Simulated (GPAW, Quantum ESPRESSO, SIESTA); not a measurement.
## zincblende InP: electronic free energy of the static lattice less the lowest against volume, fitted and tested on a withheld row

System: zincblende InP, 1 In and 1 P in the cell, space group F-43m.

Method: Kohn-Sham DFT, PBE, GBRV 1.5 ultrasoft pseudopotentials, plane waves (Quantum ESPRESSO 7.5). Settings shared by all rows: setting pp gbrv-pbe-1.5, setting xc PBE, setting ecut 45, setting ecutrho 270, setting stress on, setting alpha 0.7, setting mix plain, setting width 0.01, setting sym 1, setting ε 1.00e-8, setting k (7, 7, 7), 7×7×7 k-mesh.

Each row is one run; the cell is scaled evenly and the fractional positions agree within 0.0002.

Computed values, one withheld (times on 2 MPI ranks of Arm Neoverse V2, shared host):

| volume (Å³/atom) | electronic free energy of the static lattice less the lowest (meV/atom) | time |
| --- | --- | --- |
| 24.346 | 35.40 | 6.9 s |
| 24.876 | 18.91 | 6.7 s |
| 25.405 | 7.88 | 6.7 s |
| 25.934 | 1.79 | 6.8 s |
| 26.464 | 0.00 | 6.8 s |
| 26.993 | 2.25 | 7 s |
| 27.522 | 7.92 | 7 s |
| 28.052 | 16.77 | 7 s |
| 28.581 | ? | 7 s |

Fit the rows given and predict the electronic free energy of the static lattice less the lowest at volume = 28.581 Å³/atom.

**Law.** Energy against volume follows the Birch–Murnaghan form, which is a polynomial in the Eulerian strain: third order, a cubic in t = (V/26.464)^(−2/3) − 1. In symbols, E = c0 + c1 t + c2 t² + c3 t³, with electronic free energy of the static lattice less the lowest in meV/atom.

**Fit.** Least squares on 8 rows gives c0 = 0.036916, c1 = -22.5014, c2 = 11045.8 and c3 = 2844.39.

| volume (Å³/atom) | t | computed | fit | computed − fit |
| --- | --- | --- | --- | --- |
| 24.346 | 0.057187 | 35.40 | 35.406 | -0.006 |
| 24.876 | 0.042117 | 18.91 | 18.896 | 0.014 |
| 25.405 | 0.0276 | 7.88 | 7.890 | -0.010 |
| 25.934 | 0.013578 | 1.79 | 1.775 | 0.015 |
| 26.464 | 0 | 0.00 | 0.037 | -0.037 |
| 26.993 | -0.013108 | 2.25 | 2.223 | 0.027 |
| 27.522 | -0.025795 | 7.92 | 7.918 | 0.002 |
| 28.052 | -0.038105 | 16.77 | 16.775 | -0.005 |

The slope vanishes at t = 0.001018, so the minimum lies at V = 26.464 × (1 + t)^(−3/2) = 26.42 Å³/atom. There B = V d²E/dV² = (4/9)(1 + t)² (d²E/dt²) / V = 59.7 GPa.

**Prediction.** At volume = 28.581 Å³/atom, t = -0.050011, so the law predicts 28.433 meV/atom. The computed value is 28.33 meV/atom, 0.103 below the prediction. The row lies beyond the fitted rows, so this is an extrapolation. The miss is 5.6 times the rms residual of the fit, 0.018.

[Hosts, paths, dates, database ids (printed as entryN), source tags and the programs' standing remarks are cut or masked in the printed files.]
